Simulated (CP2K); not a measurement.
# Near-edge X-ray absorption of trifluoromethyloxirane by TDDFT, part 2 of 2

Where do the core excitations of trifluoromethyloxirane lie (O K edge), and which settings decide that?

CP2K 2026.2; core excitations of trifluoromethyloxirane by linear-response TDDFT with core-valence separation.

So far. Step 4 (GW2X correction, O K edge): Against PBEh(45%) in aug-cc-pVDZ, the leading line moves by +4.77 eV, to 535.61 eV. Step 5 (Another functional, O K edge): Against PBEh(45%) in aug-cc-pVDZ, the leading line moves by -7.91 eV, to 522.93 eV; the strength of O7's goes from 0.0425 to 0.0290. The next line of O7 over the strength cut lies 0.12 eV higher, against 0.20.

### 6. Another basis, O K edge

Level of this step: core excitations by linear-response TDDFT with core-valence separation, all-electron GAPW, PBEh(45%) (CP2K).

Changed: basis from aug-cc-pVDZ to 6-311G**.

Input file run.inp:

```
&GLOBAL
  PROJECT mol
  RUN_TYPE ENERGY
  PRINT_LEVEL LOW
  PREFERRED_DIAG_LIBRARY SCALAPACK
&END GLOBAL
&FORCE_EVAL
  &DFT
    BASIS_SET_FILE_NAME EMSL_BASIS_SETS
    POTENTIAL_FILE_NAME POTENTIAL
    AUTO_BASIS RI_XAS MEDIUM
    CHARGE 0
    &MGRID
      CUTOFF 300
      REL_CUTOFF 50
      NGRIDS 5
    &END MGRID
    &QS
      METHOD GAPW
    &END QS
    &POISSON
      PERIODIC NONE
      PSOLVER WAVELET
    &END POISSON
    &SCF
      SCF_GUESS ATOMIC
      EPS_SCF 1.0E-07
      MAX_SCF 60
    &END SCF
    &XC
      &XC_FUNCTIONAL
        &HYB_GGA_XC_PBEH
          _BETA 0.45
        &END HYB_GGA_XC_PBEH
      &END XC_FUNCTIONAL
      &HF
        FRACTION 0.45
        &MEMORY
          MAX_MEMORY 4800
        &END MEMORY
      &END HF
    &END XC
    &XAS_TDP
      &DONOR_STATES
        DEFINE_EXCITED BY_INDEX
        ATOM_LIST 7
        STATE_TYPES 1s
        N_SEARCH 7
        LOCALIZE
      &END DONOR_STATES
      TAMM_DANCOFF T
      N_EXCITED 30
      GRID O 150 200
      &KERNEL
        RI_REGION 3
        &XC_FUNCTIONAL
          &HYB_GGA_XC_PBEH
            _BETA 0.45
          &END HYB_GGA_XC_PBEH
        &END XC_FUNCTIONAL
        &EXACT_EXCHANGE
          FRACTION 0.45
        &END EXACT_EXCHANGE
      &END KERNEL
    &END XAS_TDP
    &LOCALIZE
    &END LOCALIZE
  &END DFT
  &SUBSYS
    &CELL
      ABC 13 13 13
      PERIODIC NONE
    &END CELL
    &TOPOLOGY
      &CENTER_COORDINATES
      &END CENTER_COORDINATES
    &END TOPOLOGY
    &COORD
      F     1.156654    0.781291    1.265224
      C     1.191272    0.235221    0.024233
      F     1.512712    1.222634   -0.871372
      F     2.226785   -0.649596    0.016078
      C    -0.118250   -0.415162   -0.373398
      C    -1.396920    0.060458    0.179155
      O    -0.794059   -1.177079    0.638106
      H    -0.081192   -0.866912   -1.369038
      H    -1.395461    0.869396    0.912352
      H    -2.301541   -0.060250   -0.421341
    &END COORD
    &KIND F
      BASIS_SET 6-311G**
      POTENTIAL ALL
    &END KIND
    &KIND C
      BASIS_SET 6-311G**
      POTENTIAL ALL
    &END KIND
    &KIND O
      BASIS_SET 6-311G**
      POTENTIAL ALL
    &END KIND
    &KIND H
      BASIS_SET 6-311G**
      POTENTIAL ALL
    &END KIND
  &END SUBSYS
&END FORCE_EVAL
```

Launch:

```sh
> OMP_NUM_THREADS=2 cp2k.psmp -i run.inp -o run.out
```

Numbers of over 12 decimals in the logs are rounded to 6 here.

Log:

```text
 [... SCF ...]
 Total energy:                                              -490.482483
 [...]
  # Start of calculations for donor state of type 1s for atom   7 of kind O
    The following localized MO(s) have been associated with the donor state(s)
    based on the overlap with the components of a minimal STO basis:
                                             Spin   MO index     overlap(sum)
                                                1          4          0.99914
    The next best overlap for spin 1 is 0.00000 for MO with index    1
    Mulliken population analysis retricted to the associated MO(s) yields:
                                                  Spin  MO index     charge
                                                     1         4      1.000
    Calculations done:
    First singlet XAS excitation energy (eV):                530.216172
  !===========================================================================!
  !     End of TDDFPT driven X-rays absorption spectroscopy calculations      !
  !===========================================================================!
 ENERGY| Total FORCE_EVAL ( QS ) energy [hartree]           -490.482483
```

Wall time 31 s (2 threads of Arm Neoverse V2, shared host); peak memory 1.4 GiB; 49 s of CPU time.

Against PBEh(45%) in aug-cc-pVDZ, the leading line moves by -0.62 eV, to 530.22 eV; the strength of O7's goes from 0.0425 to 0.0476. The next line of O7 over the strength cut lies 0.30 eV higher, against 0.20.

```tsv
atom	energy (eV)	states	strength, one atom
O7 (bonded to 2 C)	530.22	1	0.0476
	530.52	1	0.0461
	533.93	1	0.0017
	534.97	1	0.0016
```

### 7. Scalar relativity, O K edge

Changed: relativity from none to ZORA.

Input file run.inp:

```
&GLOBAL
  PROJECT mol
  RUN_TYPE ENERGY
  PRINT_LEVEL LOW
  PREFERRED_DIAG_LIBRARY SCALAPACK
&END GLOBAL
&FORCE_EVAL
  &DFT
    BASIS_SET_FILE_NAME EMSL_BASIS_SETS
    POTENTIAL_FILE_NAME POTENTIAL
    AUTO_BASIS RI_XAS MEDIUM
    CHARGE 0
    &MGRID
      CUTOFF 300
      REL_CUTOFF 50
      NGRIDS 5
    &END MGRID
    &QS
      METHOD GAPW
    &END QS
    &POISSON
      PERIODIC NONE
      PSOLVER WAVELET
    &END POISSON
    &SCF
      SCF_GUESS ATOMIC
      EPS_SCF 1.0E-07
      MAX_SCF 60
    &END SCF
    &RELATIVISTIC
      METHOD ZORA
      ZORA_TYPE MP
      TRANSFORMATION ATOM
    &END RELATIVISTIC
    &XC
      &XC_FUNCTIONAL
        &HYB_GGA_XC_PBEH
          _BETA 0.45
        &END HYB_GGA_XC_PBEH
      &END XC_FUNCTIONAL
      &HF
        FRACTION 0.45
        &MEMORY
          MAX_MEMORY 4800
        &END MEMORY
      &END HF
    &END XC
    &XAS_TDP
      &DONOR_STATES
        DEFINE_EXCITED BY_INDEX
        ATOM_LIST 7
        STATE_TYPES 1s
        N_SEARCH 7
        LOCALIZE
      &END DONOR_STATES
      TAMM_DANCOFF T
      N_EXCITED 30
      GRID O 150 200
      &KERNEL
        RI_REGION 3
        &XC_FUNCTIONAL
          &HYB_GGA_XC_PBEH
            _BETA 0.45
          &END HYB_GGA_XC_PBEH
        &END XC_FUNCTIONAL
        &EXACT_EXCHANGE
          FRACTION 0.45
        &END EXACT_EXCHANGE
      &END KERNEL
    &END XAS_TDP
    &LOCALIZE
    &END LOCALIZE
  &END DFT
  &SUBSYS
    &CELL
      ABC 13 13 13
      PERIODIC NONE
    &END CELL
    &TOPOLOGY
      &CENTER_COORDINATES
      &END CENTER_COORDINATES
    &END TOPOLOGY
    &COORD
      F     1.156654    0.781291    1.265224
      C     1.191272    0.235221    0.024233
      F     1.512712    1.222634   -0.871372
      F     2.226785   -0.649596    0.016078
      C    -0.118250   -0.415162   -0.373398
      C    -1.396920    0.060458    0.179155
      O    -0.794059   -1.177079    0.638106
      H    -0.081192   -0.866912   -1.369038
      H    -1.395461    0.869396    0.912352
      H    -2.301541   -0.060250   -0.421341
    &END COORD
    &KIND F
      BASIS_SET aug-cc-pVDZ
      POTENTIAL ALL
    &END KIND
    &KIND C
      BASIS_SET aug-cc-pVDZ
      POTENTIAL ALL
    &END KIND
    &KIND O
      BASIS_SET aug-cc-pVDZ
      POTENTIAL ALL
    &END KIND
    &KIND H
      BASIS_SET aug-cc-pVDZ
      POTENTIAL ALL
    &END KIND
  &END SUBSYS
&END FORCE_EVAL
```

Log:

```text
 [... SCF ...]
 Total energy:                                              -490.901453
 [...]
  # Start of calculations for donor state of type 1s for atom   7 of kind O
    The following localized MO(s) have been associated with the donor state(s)
    based on the overlap with the components of a minimal STO basis:
                                             Spin   MO index     overlap(sum)
                                                1          4          0.99457
    The next best overlap for spin 1 is 0.00000 for MO with index    1
    Mulliken population analysis retricted to the associated MO(s) yields:
                                                  Spin  MO index     charge
                                                     1         4      0.995
    Calculations done:
    First singlet XAS excitation energy (eV):                531.790044
  !===========================================================================!
  !     End of TDDFPT driven X-rays absorption spectroscopy calculations      !
  !===========================================================================!
 ENERGY| Total FORCE_EVAL ( QS ) energy [hartree]           -490.901453
```

The job ended after 55 s (2 threads; peak memory 1.9 GiB).

Against PBEh(45%) in aug-cc-pVDZ, the leading line moves by +0.95 eV, to 531.79 eV.

### 8. The O K edge level by level

```tsv
level	exact exchange (%)	O7 (eV)
PBE0	25	522.93
PBEh(45%)	45	530.84
PBEh(45%) + GW2X	45	535.61
```

Leading lines.

### 9. Summary of results

| Item | Value |
| --- | --- |
| O 1s ionisation energy, PBEh(45%) + GW2X | O7 539.29 eV |
| O K edge, leading lines, PBEh(45%) + GW2X | O7 535.61 eV |

What this shows: ZORA raises the O K line by 0.95 eV in this basis. At the O K edge the leading line of O7 moves from 522.9 eV (PBE0) to 530.8 eV (PBEh(45%)); with GW2X it lies at 535.6 eV (PBEh(45%)). Lines are vertical, at one geometry, with no vibrational structure. GW2X ionisation energies and lines can be off by 1 to 2 eV either way, and a good line position may hide errors that cancel. These values hold no scalar relativity, about 0.4 eV for O 1s. Rydberg lines, and the discretised continuum above threshold, depend on the basis and the box.

[Banner, clock and machine lines of the logs are left out without a mark of their own.]

[Logs are printed without paths, hosts, clocks, repeated set-up lines and the standing remarks that a program may print on its own settings, such as how far it seeks lower states.]

[Hosts, paths, dates, database ids (printed as entryN), source tags and the programs' standing remarks are cut or masked in the printed files.]
